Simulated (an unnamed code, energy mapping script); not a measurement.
# CrSe2 in the CdI2 structure: exchange couplings from total energies, part 2 of 2

Wanted: the magnetic order of CrSe2 in the CdI2 structure, its couplings and an estimate of its ordering temperature, by PBE+U (3.5 eV).

PBE with U = 3.5 eV on Cr d, ortho-atomic projectors; plane waves, U on orthogonalised atomic orbitals unless named otherwise, collinear spin, no spin–orbit coupling.

So far. Step 4 (Order 1: parallel, cell A of 6 atoms): The run ends ferromagnetic.

### 5. Compensated +− start in cell A (6 atoms)

This order reverses 4 of the 6 neighbours at 3.55 Å and 0 of the 2 neighbours at 5.44 Å, counted for an average magnetic atom.

input.yaml

```yaml
crystal:
  lattice:
    - [-3.549048734, 0.0, 0.0]
    - [0.0, 0.0, -5.443704913]
    - [0.0, -6.147132726, 0.0]
  atoms:
    - { symbol: Cr, position: [0.5, 0.0, 0.5], spin: 3.0 }
    - { symbol: Cr, position: [0.0, 0.0, 0.0], spin: -3.0 }
    - { symbol: Se, position: [0.500000001, 0.735447344, 0.166666666] }
    - { symbol: Se, position: [0.0, 0.735447344, 0.666666666] }
    - { symbol: Se, position: [0.0, 0.264552656, 0.333333334] }
    - { symbol: Se, position: [0.499999999, 0.264552656, 0.833333334] }
magnetization:
  spin_polarized: true
kpoints:
  mp_grid: { grid: [9, 6, 5] }
hamiltonian:
  xc: pbe
  hubbard:
    sites:
      - { species: Cr, l: d, u_eff: 3.5 }
      - { site: 0, l: d, u_eff: 3.5, starting_ns: [{ spin: up, occupation_matrix: cr1_major }, { spin: down, occupation_matrix: cr1_minor }] }
      - { site: 1, l: d, u_eff: 3.5, starting_ns: [{ spin: up, occupation_matrix: cr1_minor }, { spin: down, occupation_matrix: cr1_major }] }
    projectors: ortho-atomic
    occupation_matrices:
      cr1_major:
        matrix:
          - [0.969, 0.0, 0.0, 0.0, 0.0]
          - [0.0, 0.712, 0.0, 0.0, -0.167]
          - [0.0, 0.0, 0.712, -0.167, 0.0]
          - [0.0, 0.0, -0.167, 0.856, 0.0]
          - [0.0, -0.167, 0.0, 0.0, 0.856]
      cr1_minor:
        matrix:
          - [0.064, 0.0, 0.0, 0.0, 0.0]
          - [0.0, 0.203, 0.0, 0.0, 0.097]
          - [0.0, 0.0, 0.203, 0.097, 0.0]
          - [0.0, 0.0, 0.097, 0.135, 0.0]
          - [0.0, 0.097, 0.0, 0.0, 0.135]
scf:
  occupations: { method: fermi_dirac, width: 0.05 }
output:
  eigenvalues: true
  write_density: true
  write_potential: true
  elf: true
  volumetric_format: npy
```

Started as:

```sh
> dft run input.yaml --threads 4 --pin off --max-ram 8192MiB --backend cpu --events-out ev --progress --plain --runs-dir out
```

Numbers of over 12 decimals in the logs are rounded to 6 here.

Output:

```text
[...]
Crystal: 6 atoms, lattice volume = 118.762 Å³
Basis set: ecut = 420 eV, 2313 PW (Γ)
Bands: 59, of which v1, the nominal top of the filled ones, is band 46 counted from 1 (45 counted from 0)
Symmetry: 4 space group operations
[...]
k-points: 80 of 270
[...]
Starting moments: Σ|m| = 6 μB on 2 of 6 sites
Starting magnetic order: antiferromagnet; a translation exchanges its spin sublattices: spin-degenerate at every k-point
[...]
the translation (0.5, 0, 0.5) carries every atom to within crystal.symmetry.tolerance of an atom of its element with the starting moment reversed, but both spin channels are solved: the dense FFT box has an odd point count along it
SCF iter   1: F=—  HF=-28629.598274 eV  |F-HF|=—  |Δ(HF+E_count)|=         —  Δρ=2.75e-2 (↑2.75e-2 ↓2.75e-2)  dr2=3.41e0  dr2_m=3.89e-1  M=-0.000 μB ∫|m|=7.050 μB  β_m=1.00  ethr=3.10e-3  ⟨swp⟩=5.2  Hψ=30148  notcnv=0  defer=118
[...]
SCF iter  15: F=-28629.618095 eV  HF=-28629.618095 eV  |F-HF|=6.21e-8  |Δ(HF+E_count)|=   2.59e-8  Δρ=5.00e-6 (↑3.06e-6 ↓5.00e-6)  dr2=8.04e-8  dr2_m=6.28e-9  M=-0.000 μB ∫|m|=7.376 μB  ethr=1.09e-10  ⟨swp⟩=7.3  Hψ=35267  notcnv=0
SCF 1 converged in 15 iterations: F = -28629.618095 eV  dr2 = 8.04e-8
[...]
SCF converged after 15 iterations
Magnetization: -0.0000 μB (46.0000 up, 46.0000 down)
Absolute magnetization: 7.3686 μB (∫|ρ↑−ρ↓|, with the PAW one-centre terms)
[...]
Per-site moments (μB) at R_I (Å): [(2.970014, 1.033113), (-2.970026, 1.033113), (0.074906, 1.033113), (-0.074905, 1.033113), (-0.074905, 1.033113), (0.074906, 1.033113)]
Free energy (F): -28629.618095 eV
[...]
Internal energy: -28629.592723 eV  (E = F + TS)
E sigma→0 (E₀):  -28629.605409 eV
Entropy (-TS):   -0.025372 eV (-4.229 meV/atom)
Fermi energy:    10.252967 eV
[...]
--- Specified on-site occupations, and those of the state reported ---
  electrons in the specified blocks: 9.6900 specified, 9.6704 found
[...]
--- Band table (eV; the first three rows and the last of 160) ---
  k-point 0 ↑: bands = [... 42 lower, 8.9331, 9.4004, 11.0771, 11.0803, 11.7349, 12.3578, 12.5731, 13.2739, ... 9 higher]
  k-point 1 ↑: bands = [... 42 lower, 9.1255, 9.4870, 10.3413, 10.8037, 11.4109, 12.5220, 12.7702, 13.2806, ... 9 higher]
  k-point 2 ↑: bands = [... 42 lower, 9.1866, 9.7860, 9.8718, 10.2807, 10.6848, 12.7424, 13.0351, 13.2857, ... 9 higher]
  k-point 79 ↓: bands = [... 42 lower, 9.0805, 9.2777, 9.5609, 9.7030, 9.8686, 12.3074, 12.4626, 13.9406, ... 9 higher]
Occupation matrices written to <dir>
```

It took 27 s on 4 threads of Arm Neoverse V1, shared host; peak memory 1.1 GiB.

Spin moment in the sphere by atom:

| atom | spin moment in the sphere (μB) |
| --- | --- |
| Cr1 | 2.97 |
| Cr2 | -2.97 |
| Se3 | 0.07 |
| Se4 | -0.07 |
| Se5 | -0.07 |
| Se6 | 0.07 |

The run ends antiferromagnetic, 69.01 meV a magnetic atom above the parallel order of its cell (energies taken at zero occupation width, not the printed F).

Spin density in the bc plane at fractional x = 0.000, with atoms of Cr and Se within 0.2 Å of it.

Ten even steps from '_' (-4.0 e/Å³) to '@' (0.0 e/Å³), each cell a mean:
```
::**@@@@@@@@@@@@@@@@@@@@@@%%++
##%%@@@@@@@@@@@@@@@@@@@@@@@@@@
@@@@@@@@@@@@@@@@@@@@@@@@@@@@@@
@@@@@@@@@@@@@@@@@@@@@@@@@@@@@@
@@@@@@@@@@@@@@@@@@@@@@@@@@@@@@
@@@@@@@@@@@@@@@@@@@@@@@@@@@@@@
@@@@@@@@@@@@@@@@@@@@@@@@@@@@@@
@@@@@@@@@@@@@@@@@@@@@@@@@@@@@@
@@@@@@@@@@@@@@@@@@@@@@@@@@@@@@
@@@@@@@@@@@@@@@@@@@@@@@@@@@@@@
@@@@@@@@@@@@@@@@@@@@@@@@@@@@@@
@@@@@@@@@@@@@@@@@@@@@@@@@@@@@@
@@@@@@@@@@@@@@@@@@@@@@@@@@@@@@
@@@@@@@@@@@@@@@@@@@@@@@@@@@@@@
**%%@@@@@@@@@@@@@@@@@@@@@@%%**
__++%%@@@@@@@@@@@@@@@@@@@@##::
```
Columns run along b (5.4 Å), rows up along c (6.1 Å). Atoms in or near the plane, at fractional coordinates: Cr at (0.00, 0.00), Se at (0.74, 0.67), Se at (0.26, 0.33).

ELF in the bc plane at fractional x = 0.000, with atoms of Cr and Se within 0.2 Å of it. It is the smooth field of the valence electrons, not physical close to the nuclei.

Ten even steps from '0' (0.01) to '9' (0.93), each cell a mean:
```
973110000011148
531110001355323
111110014788852
211000037887875
200000058842575
200000058842575
212221137876775
235666314777763
367778741245431
467547872001101
466226872000001
367557861000001
258888740001111
224776410011112
742232000011137
983110000001169
```
Columns run along b (5.4 Å), rows up along c (6.1 Å). Atoms in or near the plane, at fractional coordinates: Cr at (0.00, 0.00), Se at (0.74, 0.67), Se at (0.26, 0.33).

### 6. Run 3 (parallel; cell B, 6 atoms)

The parallel order again, as the reference for this cell.

This run holds the same structure in another cell (b 5.444 → 3.549 Å, c 6.147 → 10.887 Å, γ 90.0 → 120.0°).

input.yaml

```yaml
crystal:
  lattice:
    - [3.549048734, 0.0, 0.0]
    - [-1.774524367, 3.073566363, 0.0]
    - [0.0, 0.0, 10.887409826]
  atoms:
    - { symbol: Cr, position: [0.0, 0.0, 0.0], spin: 3.0 }
    - { symbol: Cr, position: [0.0, 0.0, 0.5], spin: 3.0 }
    - { symbol: Se, position: [0.333333333, 0.666666667, 0.132276328] }
    - { symbol: Se, position: [0.333333333, 0.666666667, 0.632276328] }
    - { symbol: Se, position: [0.666666667, 0.333333333, 0.367723672] }
    - { symbol: Se, position: [0.666666667, 0.333333333, 0.867723672] }
magnetization:
  spin_polarized: true
kpoints:
  mp_grid: { grid: [10, 10, 3] }
hamiltonian:
  xc: pbe
  hubbard:
    sites:
      - { species: Cr, l: d, u_eff: 3.5 }
      - { site: 0, l: d, u_eff: 3.5, starting_ns: [{ spin: up, occupation_matrix: cr1_major }, { spin: down, occupation_matrix: cr1_minor }] }
      - { site: 1, l: d, u_eff: 3.5, starting_ns: [{ spin: up, occupation_matrix: cr1_major }, { spin: down, occupation_matrix: cr1_minor }] }
    projectors: ortho-atomic
    occupation_matrices:
      cr1_major:
        matrix:
          - [0.969, 0.0, 0.0, 0.0, 0.0]
          - [0.0, 0.712, 0.0, 0.0, -0.167]
          - [0.0, 0.0, 0.712, -0.167, 0.0]
          - [0.0, 0.0, -0.167, 0.856, 0.0]
          - [0.0, -0.167, 0.0, 0.0, 0.856]
      cr1_minor:
        matrix:
          - [0.064, 0.0, 0.0, 0.0, 0.0]
          - [0.0, 0.203, 0.0, 0.0, 0.097]
          - [0.0, 0.0, 0.203, 0.097, 0.0]
          - [0.0, 0.0, 0.097, 0.135, 0.0]
          - [0.0, 0.097, 0.0, 0.0, 0.135]
scf:
  occupations: { method: fermi_dirac, width: 0.05 }
output:
  eigenvalues: true
```

Output:

```text
[...]
Crystal: 6 atoms, lattice volume = 118.762 Å³
Basis set: ecut = 420 eV, 2287 PW (Γ)
Bands: 59, of which v1, the nominal top of the filled ones, is band 46 counted from 1 (45 counted from 0)
Symmetry: 24 space group operations
[...]
k-points: 36 of 300
[...]
Starting moments: Σ|m| = 6 μB on 2 of 6 sites
[...]
k-point 1 ↑: bands = [... 42 lower, 8.3425, 8.4275, 10.2647, 10.8975, 10.8975, 11.1156, 11.1156, 11.3299, ... 9 higher]
  k-point 2 ↑: bands = [... 42 lower, 8.3953, 8.7367, 9.2460, 10.5510, 10.8021, 10.9867, 11.0338, 11.4962, ... 9 higher]
  k-point 35 ↓: bands = [... 42 lower, 9.0030, 9.2517, 13.9076, 14.0389, 14.0442, 14.1321, 14.3176, 14.4614, ... 9 higher]
Occupation matrices written to <dir>
[key lines of the parts left out:]
SCF converged after 14 iterations
Magnetization: 5.1077 μB (48.5539 up, 43.4461 down)
Free energy (F): -28629.757738 eV
Fermi energy:    10.191778 eV
```

It took 9.4 s on 4 threads; peak memory 0.76 GiB.

The run ends ferromagnetic. For each magnetic atom its energy differs from the parallel run of the first cell by -1.53 meV, an error that one common reference would have brought in.

### 7. Compensated +− start in cell B (6 atoms)

This order reverses 0 of the 6 neighbours at 3.55 Å and 2 of the 2 neighbours at 5.44 Å, counted for an average magnetic atom.

input.yaml: that of step 6 with these lines changed.

```diff
@@ -7,3 +7,3 @@
     - { symbol: Cr, position: [0.0, 0.0, 0.0], spin: 3.0 }
-    - { symbol: Cr, position: [0.0, 0.0, 0.5], spin: 3.0 }
+    - { symbol: Cr, position: [0.0, 0.0, 0.5], spin: -3.0 }
     - { symbol: Se, position: [0.333333333, 0.666666667, 0.132276328] }
@@ -22,3 +22,3 @@
       - { site: 0, l: d, u_eff: 3.5, starting_ns: [{ spin: up, occupation_matrix: cr1_major }, { spin: down, occupation_matrix: cr1_minor }] }
-      - { site: 1, l: d, u_eff: 3.5, starting_ns: [{ spin: up, occupation_matrix: cr1_major }, { spin: down, occupation_matrix: cr1_minor }] }
+      - { site: 1, l: d, u_eff: 3.5, starting_ns: [{ spin: up, occupation_matrix: cr1_minor }, { spin: down, occupation_matrix: cr1_major }] }
     projectors: ortho-atomic
```

Output:

```text
[...]
Crystal: 6 atoms, lattice volume = 118.762 Å³
Basis set: ecut = 420 eV, 2287 PW (Γ)
Bands: 59, of which v1, the nominal top of the filled ones, is band 46 counted from 1 (45 counted from 0)
Symmetry: 12 space group operations
[...]
k-points: 36 of 300
[...]
Starting moments: Σ|m| = 6 μB on 2 of 6 sites
[...]
k-point 1 ↑: bands = [... 42 lower, 10.6299, 10.6299, 11.0538, 11.0538, 11.1062, 13.0988, 13.0988, 13.6498, ... 9 higher]
  k-point 2 ↑: bands = [... 42 lower, 10.0592, 10.3934, 10.7421, 10.9857, 11.4324, 12.7269, 13.0037, 13.6292, ... 9 higher]
  k-point 35 ↓: bands = [... 42 lower, 8.3172, 8.4803, 8.6395, 9.3191, 9.7627, 12.1072, 12.3122, 14.2050, ... 9 higher]
Occupation matrices written to <dir>
[key lines of the parts left out:]
SCF converged after 14 iterations
Magnetization: -0.0000 μB (46.0000 up, 46.0000 down)
Free energy (F): -28629.785055 eV
Fermi energy:    10.264706 eV
```

It took 9.9 s on 4 threads; peak memory 0.77 GiB; 39 s of CPU time.

The run ends antiferromagnetic, 12.72 meV a magnetic atom below the parallel order of its cell (energies taken at zero occupation width, not the printed F).

### 8. From energies to couplings

Each energy difference is a sum of couplings weighted by the pairs that the order reverses. A few near shells are fitted to the differences by least squares. Energies are those extrapolated to zero occupation width, not the free energies F.

The orders side by side; each is measured from the parallel order in the same cell and on the same mesh:

| order | atoms | energy (meV a magnetic atom) | moments (μB) | moments kept as typed | opposed neighbours at 3.55, 5.44 Å |
| --- | --- | --- | --- | --- | --- |
| parallel in cell A | 6 | 0.00 | 3.00 | yes | 0, 0 |
| compensated +− in cell A | 6 | 69.01 | 2.97 | yes | 4, 0 |
| parallel in cell B | 6 | 0.00 | 3.00 | yes | 0, 0 |
| compensated +− in cell B | 6 | -12.72 | 3.08 | yes | 0, 2 |

Fitted to E = −Σ J e·e over ordered pairs of unit vectors (J > 0 favours parallel moments):

| pair | distance (Å) | neighbours | J (meV) |
| --- | --- | --- | --- |
| Cr–Cr | 3.55 | 6 | 8.63 |
| Cr–Cr | 5.44 | 2 | -3.18 |

These orders cannot tell some unfitted shells from fitted ones: the value at 3.55 Å holds J(3.55) + J(6.15) + 2 J(6.50) + 2 J(8.21) and the value at 5.44 Å holds J(5.44) + 6 J(6.50) + 6 J(8.21); other unfitted shells add to the values wholly or in part. No temperature is drawn.

### 9. Results

| Item | Value |
| --- | --- |
| lowest order tried | compensated +− in cell B |
| largest fitted value (a combination of shells), Cr–Cr at 3.55 Å | 8.63 meV |

What this shows: Of the orders tried, CrSe2 in the CdI2 structure prefers the order “compensated +− in cell B” under PBE+U (3.5 eV), with 0 of 6 neighbours at 3.55 Å and 2 of 2 neighbours at 5.44 Å opposed. Orders that were not tried, spirals among them, may lie lower. The largest fitted value is 8.6 meV, at 3.55 Å. It is a combination of shells that these orders cannot split, so neither its size nor its sign can be laid on that pair alone. The orders also reverse pairs at 6.15 and 6.50 Å, which are not fitted, so the fitted values hold their part too. No fitted order reverses the pairs at 7.10 Å, so their coupling is unknown and is set to zero in the model. 2 energy differences fix 2 couplings with none to spare, so the fit tests nothing. In the fitted orders moments change by up to 2.5 % against the parallel run of the same cell, so their size stays put. Every order is gapless on its mesh at this level. In a metal exchange reaches farther, and a short model of fixed moments is less apt; where the compound is in fact an insulator, these couplings come from a wrongly metallic state. With a near shell that the orders cannot separate, no temperature is given. The cell was built from a prototype and relaxed; a distortion that needs a larger cell, or another structure that the compound may prefer, is not captured.

[Logs and program files are shortened in this print: banners, set-up blocks, solver, clock and traceback lines can be left out without a mark of their own.]

[Logs are printed without paths, hosts, clocks, repeated set-up lines and the standing remarks that a program may print on its own settings, such as how far it seeks lower states.]

[Hosts, paths, dates, database ids (printed as entryN), source tags and the programs' standing remarks are cut or masked in the printed files.]

[Where a cell is said to come from a database of computed structures, the database is the Materials Project.]
